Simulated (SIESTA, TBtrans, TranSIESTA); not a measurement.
# Transport through Pd chain with one bond drawn out by 2.0 Å, part 2 of 2

Wanted: T(E) and the current-voltage curve of Pd chain with one bond drawn out by 2.0 Å. The current runs along the third cell vector; the first and last atoms are layers of the leads.

SIESTA 5.4.2, TranSIESTA 5.4.2 and TBtrans 5.4.2; PBEsol, numerical atomic orbitals (DZP), PseudoDojo norm-conserving files converted to PSML; Green functions with half-infinite leads (the session's first sound run).

So far. Step 7 (Self-consistent junction under bias, bias 0.2 V): The open region is not held to a fixed charge; it ends 0.015 electron under neutrality, which is small. Step 8 (Transmission and current under bias, bias 0.2 V): The current is 3.02 μA for both spins, so I/V is 0.195 G0. TBtrans prints one spin, half of that.

In doubt: a PseudoDojo file used here is known to give poor structures and forces, which bears on pressures, cells, forces and phonons.

### 9. The open system under bias, bias 0.4 V

This step: PBEsol, numerical atomic orbitals (DZP), PseudoDojo norm-conserving files converted to PSML; open system by non-equilibrium Green functions (TranSIESTA 5.4.2).

The bias moves on to 0.4 V from the last converged density.

Input file DEV.fdf:

```
SystemLabel DEV
NumberOfAtoms 10
NumberOfSpecies 1
%block ChemicalSpeciesLabel
  1 46 Pd
%endblock ChemicalSpeciesLabel
LatticeConstant 1.0 Ang
%block LatticeVectors
  9.000000 0.000000 0.000000
  0.000000 9.000000 0.000000
  0.000000 0.000000 27.000000
%endblock LatticeVectors
AtomicCoordinatesFormat Ang
%block AtomicCoordinatesAndAtomicSpecies
  4.500000 4.500000 1.250000 1
  4.500000 4.500000 3.750000 1
  4.500000 4.500000 6.250000 1
  4.500000 4.500000 8.750000 1
  4.500000 4.500000 11.250000 1
  4.500000 4.500000 15.750000 1
  4.500000 4.500000 18.250000 1
  4.500000 4.500000 20.750000 1
  4.500000 4.500000 23.250000 1
  4.500000 4.500000 25.750000 1
%endblock AtomicCoordinatesAndAtomicSpecies
XC.Functional GGA
XC.Authors PBEsol
PAO.BasisSize DZP
PAO.EnergyShift 0.01 Ry
PAO.SplitNorm 0.15
Mesh.Cutoff 300 Ry
ElectronicTemperature 300 K
Spin non-polarized
MaxSCFIterations 120
SCF.MustConverge true
SCF.DM.Tolerance 0.002
SCF.H.Tolerance 0.03 eV
TS.SCF.DM.Tolerance 0.0001
TS.SCF.H.Tolerance 3.675e-04 Ry
SCF.Mixer.Method Pulay
SCF.Mixer.Weight 0.1
SCF.Mixer.History 4
WriteMullikenPop 1
%block kgrid.MonkhorstPack
  1 0 0 0.0
  0 1 0 0.0
  0 0 6 0.0
%endblock kgrid.MonkhorstPack
%block TS.Elecs
  Left
  Right
%endblock TS.Elecs
%block TS.Elec.Left
  HS ELEC.TSHS
  DM-init bulk
  chemical-potential Left
  semi-inf-direction -A3
  electrode-position 1
  bulk true
  Eta 0.0001 eV
  Out-of-core true
  tbt.Out-of-core false
%endblock TS.Elec.Left
%block TS.Elec.Right
  HS ELEC.TSHS
  DM-init bulk
  chemical-potential Right
  semi-inf-direction +A3
  electrode-position end -1
  bulk true
  Eta 0.0001 eV
  Out-of-core true
  tbt.Out-of-core false
%endblock TS.Elec.Right
%block TS.ChemPots
  Left
  Right
%endblock TS.ChemPots
%block TS.ChemPot.Left
  mu V/2
  contour.eq
    begin
      C-Left
      T-Left
    end
%endblock TS.ChemPot.Left
%block TS.Contour.C-Left
  part circle
  from -110.0 eV + V/2 to -10 kT + V/2
  points 40
  method g-legendre
%endblock TS.Contour.C-Left
%block TS.Contour.T-Left
  part tail
  from prev to inf
  points 10
  method g-fermi
%endblock TS.Contour.T-Left
%block TS.ChemPot.Right
  mu -V/2
  contour.eq
    begin
      C-Right
      T-Right
    end
%endblock TS.ChemPot.Right
%block TS.Contour.C-Right
  part circle
  from -110.0 eV - V/2 to -10 kT - V/2
  points 40
  method g-legendre
%endblock TS.Contour.C-Right
%block TS.Contour.T-Right
  part tail
  from prev to inf
  points 10
  method g-fermi
%endblock TS.Contour.T-Right
TS.Elecs.Neglect.Principal true
TS.Contours.Eq.Pole 2.5 eV
%block TS.Contours.nEq
  neq
%endblock TS.Contours.nEq
%block TS.Contour.nEq.neq
  part line
  from -|V|/2 - 5 kT to |V|/2 + 5 kT
  delta 0.02 eV
  method mid-rule
%endblock TS.Contour.nEq.neq
SaveElectrostaticPotential true
DM.UseSaveDM true
SolutionMethod transiesta
TS.Voltage 0.4 eV
TS.SCF.dQ.Converge false
TS.Contours.nEq.Eta 0.005 eV
```

Started as:

```console
> OMP_NUM_THREADS=1 mpirun -n 2 siesta DEV.fdf > main.scf0.4.out
```

Run time: 35 s. Hardware: 2 MPI ranks of Arm Neoverse V1, shared host; peak memory 0.69 GiB.

Electrostatic, mean over the points within 1.5 Å of the atoms' projections. The potential energy less that at 0 V, bias 0.4 V by z:

```csv
z (Å),"potential energy less that at 0 V, bias 0.4 V (eV)"
0,0.200
1,0.196
2,0.192
3,0.189
4,0.186
5,0.185
6,0.187
7,0.189
8,0.189
9,0.187
10,0.210
11,0.218
12,0.176
13,0.0607
14,-0.0806
15,-0.182
16,-0.214
17,-0.208
18,-0.190
19,-0.190
20,-0.190
21,-0.190
22,-0.187
23,-0.188
24,-0.191
25,-0.194
26,-0.198
```

The open region is not held to a fixed charge; it ends 0.015 electron under neutrality, which is small.

### 10. Transmission and current under bias, bias 0.4 V

This step: PBEsol, numerical atomic orbitals (DZP), PseudoDojo norm-conserving files converted to PSML; open system by non-equilibrium Green functions (TBtrans 5.4.2).

Input file TBT.fdf:

```
TS.Voltage 0.4 eV
%block TBT.k
  1 0 0 0.0
  0 1 0 0.0
  0 0 1 0.0
%endblock TBT.k
%block TBT.Contour.line
  from -2.0125 eV to 2.0125 eV
  delta 0.025 eV
  method mid-rule
%endblock TBT.Contour.line
TBT.T.Bulk true
TBT.DOS.Gf true
TBT.T.Eig 3
TBT.Elecs.Eta 0.0001 eV
TBT.DOS.A true
TBT.Current.Orb true
%include DEV.fdf
```

Started as:

```console
> OMP_NUM_THREADS=1 mpirun -n 2 tbtrans TBT.fdf > main.tbt0.4.out
```

Wall time 2.5 s (2 MPI ranks); peak memory 0.19 GiB.

One spin; bias 0.4 V. Transmission against energy, zero at the mean Fermi level:

```csv
energy (eV),transmission
-2.000,0.00765
-1.900,0.00841
-1.800,0.00918
-1.700,0.00994
-1.600,0.0107
-1.500,0.0115
-1.400,0.0122
-1.300,0.0129
-1.200,0.0136
-1.100,0.0144
-1.000,0.0153
-0.900,0.0156
-0.800,0.0165
-0.700,0.0249
-0.600,0.0351
-0.500,0.0449
-0.400,0.0569
-0.300,0.103
-0.200,0.145
-0.100,0.181
0.000,0.149
0.100,0.173
0.200,0.195
0.300,0.212
0.400,0.181
0.500,0.201
0.600,0.220
0.700,0.238
0.800,0.256
0.900,0.274
1.000,0.292
1.100,0.311
1.200,0.330
1.300,0.350
1.400,0.370
1.500,0.391
1.600,0.412
1.700,0.436
1.800,0.456
1.900,0.480
2.000,0.503
```

The current is 5.14 μA for both spins, so I/V is 0.166 G0. TBtrans prints one spin, half of that. By hand: Landauer's sum over the window from -0.2 to 0.2 eV: T at five even points is 0.145, 0.181, 0.149, 0.173, 0.195, Simpson's rule gives a mean of 0.171, and I ≈ 77.48 µS × 0.171 × 0.4 V = 5.30 μA, with sharp Fermi edges.

### 11. The open system under bias, bias 0.7 V

This step: PBEsol, numerical atomic orbitals (DZP), PseudoDojo norm-conserving files converted to PSML; open system by non-equilibrium Green functions (TranSIESTA 5.4.2).

The bias moves on to 0.7 V from the last converged density.

Changes to DEV.fdf since step 9:

```diff
@@ -132,3 +132,3 @@
 SolutionMethod transiesta
-TS.Voltage 0.4 eV
+TS.Voltage 0.7 eV
 TS.SCF.dQ.Converge false
```

Started as:

```console
> OMP_NUM_THREADS=1 mpirun -n 2 siesta DEV.fdf > main.scf0.7.out
```

The job ended after 38 s (2 MPI ranks; peak memory 0.68 GiB).

Electrostatic, mean over the points within 1.5 Å of the atoms' projections. Table of potential energy less that at 0 V, bias 0.7 V by z:

```csv
z (Å),"potential energy less that at 0 V, bias 0.7 V (eV)"
0,0.350
1,0.344
2,0.337
3,0.331
4,0.326
5,0.324
6,0.328
7,0.331
8,0.331
9,0.331
10,0.371
11,0.383
12,0.314
13,0.112
14,-0.137
15,-0.318
16,-0.376
17,-0.367
18,-0.346
19,-0.336
20,-0.332
21,-0.332
22,-0.328
23,-0.330
24,-0.334
25,-0.340
26,-0.346
```

The open region is not held to a fixed charge; it ends 0.016 electron under neutrality, which is small.

### 12. The series together

The series side by side:

```csv
bias (V),excess charge of the open region (e)
0.1,-0.0148
0.2,-0.0146
0.4,-0.0151
0.7,-0.0156
```

The runs together. The potential energy less that at 0 V by z:

```csv
z (Å),0.1 (eV),0.2 (eV),0.4 (eV),0.7 (eV)
0,0.0500,0.100,0.200,0.350
1,0.0490,0.0980,0.196,0.344
2,0.0480,0.0961,0.192,0.337
3,0.0471,0.0943,0.189,0.331
4,0.0464,0.0930,0.186,0.326
5,0.0461,0.0923,0.185,0.324
6,0.0468,0.0938,0.187,0.328
7,0.0473,0.0950,0.189,0.331
8,0.0470,0.0951,0.189,0.331
9,0.0452,0.0930,0.187,0.331
10,0.0515,0.105,0.210,0.371
11,0.0546,0.110,0.218,0.383
12,0.0444,0.0880,0.176,0.314
13,0.0162,0.0305,0.0607,0.112
14,-0.0188,-0.0398,-0.0806,-0.137
15,-0.0452,-0.0907,-0.182,-0.318
16,-0.0539,-0.106,-0.214,-0.376
17,-0.0509,-0.102,-0.208,-0.367
18,-0.0439,-0.0892,-0.190,-0.346
19,-0.0462,-0.0927,-0.190,-0.336
20,-0.0475,-0.0942,-0.190,-0.332
21,-0.0474,-0.0941,-0.190,-0.332
22,-0.0465,-0.0924,-0.187,-0.328
23,-0.0468,-0.0933,-0.188,-0.330
24,-0.0475,-0.0948,-0.191,-0.334
25,-0.0484,-0.0967,-0.194,-0.340
26,-0.0494,-0.0987,-0.198,-0.346
```

### 13. Transmission and current under bias, bias 0.7 V

This step: PBEsol, numerical atomic orbitals (DZP), PseudoDojo norm-conserving files converted to PSML; open system by non-equilibrium Green functions (TBtrans 5.4.2).

Changes to TBT.fdf since step 10:

```diff
@@ -1,2 +1,2 @@
-TS.Voltage 0.4 eV
+TS.Voltage 0.7 eV
 %block TBT.k
```

Started as:

```console
> OMP_NUM_THREADS=1 mpirun -n 2 tbtrans TBT.fdf > main.tbt0.7.out
```

Run time: 2.5 s. Hardware: 2 MPI ranks; peak memory 0.2 GiB.

One spin; bias 0.7 V. Table of transmission by energy, zero at the mean Fermi level:

```csv
energy (eV),transmission
-2.000,0.00737
-1.900,0.00811
-1.800,0.00885
-1.700,0.00960
-1.600,0.0103
-1.500,0.0111
-1.400,0.0118
-1.300,0.0125
-1.200,0.0132
-1.100,0.0137
-1.000,0.0146
-0.900,0.0172
-0.800,0.0262
-0.700,0.0352
-0.600,0.0451
-0.500,0.0555
-0.400,0.0648
-0.300,0.0753
-0.200,0.0736
-0.100,0.116
0.000,0.141
0.100,0.164
0.200,0.186
0.300,0.206
0.400,0.227
0.500,0.193
0.600,0.216
0.700,0.236
0.800,0.256
0.900,0.275
1.000,0.294
1.100,0.313
1.200,0.332
1.300,0.352
1.400,0.372
1.500,0.393
1.600,0.414
1.700,0.436
1.800,0.458
1.900,0.481
2.000,0.505
```

The current is 7.53 μA for both spins, so I/V is 0.139 G0. TBtrans prints one spin, half of that. By hand: Landauer's sum over the window from -0.35 to 0.35 eV: T at five even points is 0.0702, 0.0897, 0.141, 0.181, 0.217, Simpson's rule gives a mean of 0.138, and I ≈ 77.48 µS × 0.138 × 0.7 V = 7.47 μA, with sharp Fermi edges.

### 14. Side by side

The series side by side:

```csv
bias (V),"current (A, both spins)"
0.1,1.69e-6
0.2,3.02e-6
0.4,5.14e-6
0.7,7.53e-6
```

The runs together. Transmission against energy, zero at the mean Fermi level:

```csv
energy (eV),0.1,0.2,0.4,0.7
-2.000,0.00777,0.00776,0.00765,0.00737
-1.800,0.00931,0.00929,0.00918,0.00885
-1.600,0.0109,0.0108,0.0107,0.0103
-1.400,0.0124,0.0124,0.0122,0.0118
-1.200,0.0138,0.0138,0.0136,0.0132
-1.000,0.0152,0.0152,0.0153,0.0146
-0.800,0.0164,0.0165,0.0165,0.0262
-0.600,0.0211,0.0269,0.0351,0.0451
-0.400,0.0759,0.0732,0.0569,0.0648
-0.200,0.149,0.148,0.145,0.0736
0.000,0.225,0.221,0.149,0.141
0.050,0.239,0.164,0.161,0.153
0.200,0.146,0.197,0.195,0.186
0.400,0.185,0.185,0.181,0.227
0.600,0.221,0.221,0.220,0.216
0.800,0.255,0.255,0.256,0.256
1.000,0.291,0.291,0.292,0.294
1.200,0.328,0.329,0.330,0.332
1.400,0.368,0.369,0.370,0.372
1.600,0.410,0.411,0.412,0.414
1.800,0.455,0.458,0.456,0.458
2.000,0.502,0.504,0.503,0.505
```

### 15. The I-V curve, case first run

This step: PBEsol, numerical atomic orbitals (DZP), PseudoDojo norm-conserving files converted to PSML; open system by non-equilibrium Green functions (SIESTA post-processed).

The currents of all voltages are gathered, beside the estimate that a fixed zero-bias T(E) would give.

Current through one cell, both spins against bias:

```csv
bias (V),self-consistent (μA),from the zero-bias transmission (μA)
0.000,0,0
0.100,1.69,1.72
0.200,3.02,3.37
0.400,5.14,6.08
0.700,7.53,9.38
```

### 16. Self-consistent junction, 0 V: basis = "SZP"

This step: PBEsol, numerical atomic orbitals (SZP), PseudoDojo norm-conserving files converted to PSML; open system by non-equilibrium Green functions (TranSIESTA 5.4.2).

Changed here: basis SZP. A smaller basis is cheaper as a rule and a larger one more complete; the conductance shows what that is worth. The electrode was run again at this level first.

Changes to DEV.fdf since step 11:

```diff
@@ -27,3 +27,3 @@
 XC.Authors PBEsol
-PAO.BasisSize DZP
+PAO.BasisSize SZP
 PAO.EnergyShift 0.01 Ry
@@ -33,3 +33,3 @@
 Spin non-polarized
-MaxSCFIterations 120
+MaxSCFIterations 200
 SCF.MustConverge true
@@ -38,6 +38,6 @@
 TS.SCF.DM.Tolerance 0.0001
-TS.SCF.H.Tolerance 3.675e-04 Ry
+TS.SCF.H.Tolerance 2.205e-04 Ry
 SCF.Mixer.Method Pulay
 SCF.Mixer.Weight 0.1
-SCF.Mixer.History 4
+SCF.Mixer.History 10
 WriteMullikenPop 1
@@ -132,3 +132,3 @@
 SolutionMethod transiesta
-TS.Voltage 0.7 eV
+TS.Voltage 0 eV
 TS.SCF.dQ.Converge false
```

Started as:

```console
> OMP_NUM_THREADS=1 mpirun -n 2 siesta DEV.fdf > main.v0.scf0.out
```

The job ended after 49 s (2 MPI ranks; peak memory 0.68 GiB).

This step gave:

| Property | Result |
| --- | --- |
| orbitals | 130 |
| excess charge of the open region | -0.0448 e |

The open region is not held to a fixed charge; it ends 0.045 electron under neutrality, which can shift levels.

### 17. T(E) at 0 V: basis = "SZP"

This step: PBEsol, numerical atomic orbitals (SZP), PseudoDojo norm-conserving files converted to PSML; open system by non-equilibrium Green functions (TBtrans 5.4.2).

Changes to TBT.fdf since step 13:

```diff
@@ -1,2 +1,2 @@
-TS.Voltage 0.7 eV
+TS.Voltage 0 eV
 %block TBT.k
```

Started as:

```console
> OMP_NUM_THREADS=1 mpirun -n 2 tbtrans TBT.fdf > main.v0.tbt0.out
```

The job ended after 1.3 s (2 MPI ranks; peak memory 0.2 GiB).

This step gave:

- transmission at the Fermi level: 0.2213
- conductance: 0.2165 G₀
- thermopower: -8.611 μV/K

One spin. The transmission by energy, zero at the Fermi level:

```csv
energy (eV),transmission
-2.000,0.00918
-1.900,0.00993
-1.800,0.0107
-1.700,0.0114
-1.600,0.0122
-1.500,0.0129
-1.400,0.0136
-1.300,0.0143
-1.200,0.0149
-1.100,0.0156
-1.000,0.0162
-0.900,0.0168
-0.800,0.0166
-0.700,0.0177
-0.600,0.0185
-0.500,0.0196
-0.400,0.0219
-0.300,0.0724
-0.200,0.123
-0.100,0.172
0.000,0.221
0.075,0.248
0.100,0.182
0.200,0.134
0.300,0.150
0.400,0.165
0.500,0.180
0.600,0.195
0.700,0.211
0.800,0.227
0.900,0.244
1.000,0.261
1.100,0.279
1.200,0.298
1.300,0.318
1.400,0.338
1.500,0.359
1.600,0.381
1.700,0.403
1.800,0.426
1.900,0.450
2.000,0.476
```

The conductance is 0.216 G0, 3.0 % under that of the case first run. The largest eigenchannels at the Fermi level pass 0.20, 0.011 and 0.011. The thermopower is negative, since T(E) rises through the Fermi level.

### 18. Current against voltage, case basis SZP

This step: PBEsol, numerical atomic orbitals (SZP), PseudoDojo norm-conserving files converted to PSML; open system by non-equilibrium Green functions (SIESTA post-processed).

The current through one cell, both spins by bias:

```csv
bias (V),self-consistent (μA),from the zero-bias transmission (μA)
0.0000,0,0
0.1000,1.58,1.66
0.2000,2.72,3.16
```

### 19. Outcome

```json
{
 "conductance, first run": "0.223 G₀",
 "conductance, basis SZP": "0.216 G₀",
 "current at 0.7 V, first run": "7.53 μA",
 "current at 0.2 V, basis SZP": "2.72 μA"
}
```

What this shows: The junction conducts 0.223 G0 at zero bias and carries 7.53 μA at 0.7 V. In the case first run the junction passes 5.6 % of what the lead's channels allow. At 0.7 V the self-consistent current is 0.80 times what the zero-bias transmission gives. The geometry stands as built, unrelaxed; at zero bias the first case bears forces up to 0.75 eV/Å on atoms away from the electrode layers. No spin polarisation was allowed, although thin structures of Pd can carry moments. The leads are evenly spaced chains of single atoms, an idealisation: real ones can dimerise or buckle, and some carry moments. Of the session's 20 records, 5 are not shown: repeated electrode runs and relaxations, cycles of the same form as earlier ones, some side tests of settings, or summaries that rest on unsound runs.

[Logs are printed without paths, hosts, clocks, repeated set-up lines and the standing remarks that a program may print on its own settings, such as how far it seeks lower states.]

[Hosts, paths, dates, database ids (printed as entryN), source tags and the programs' standing remarks are cut or masked in the printed files.]
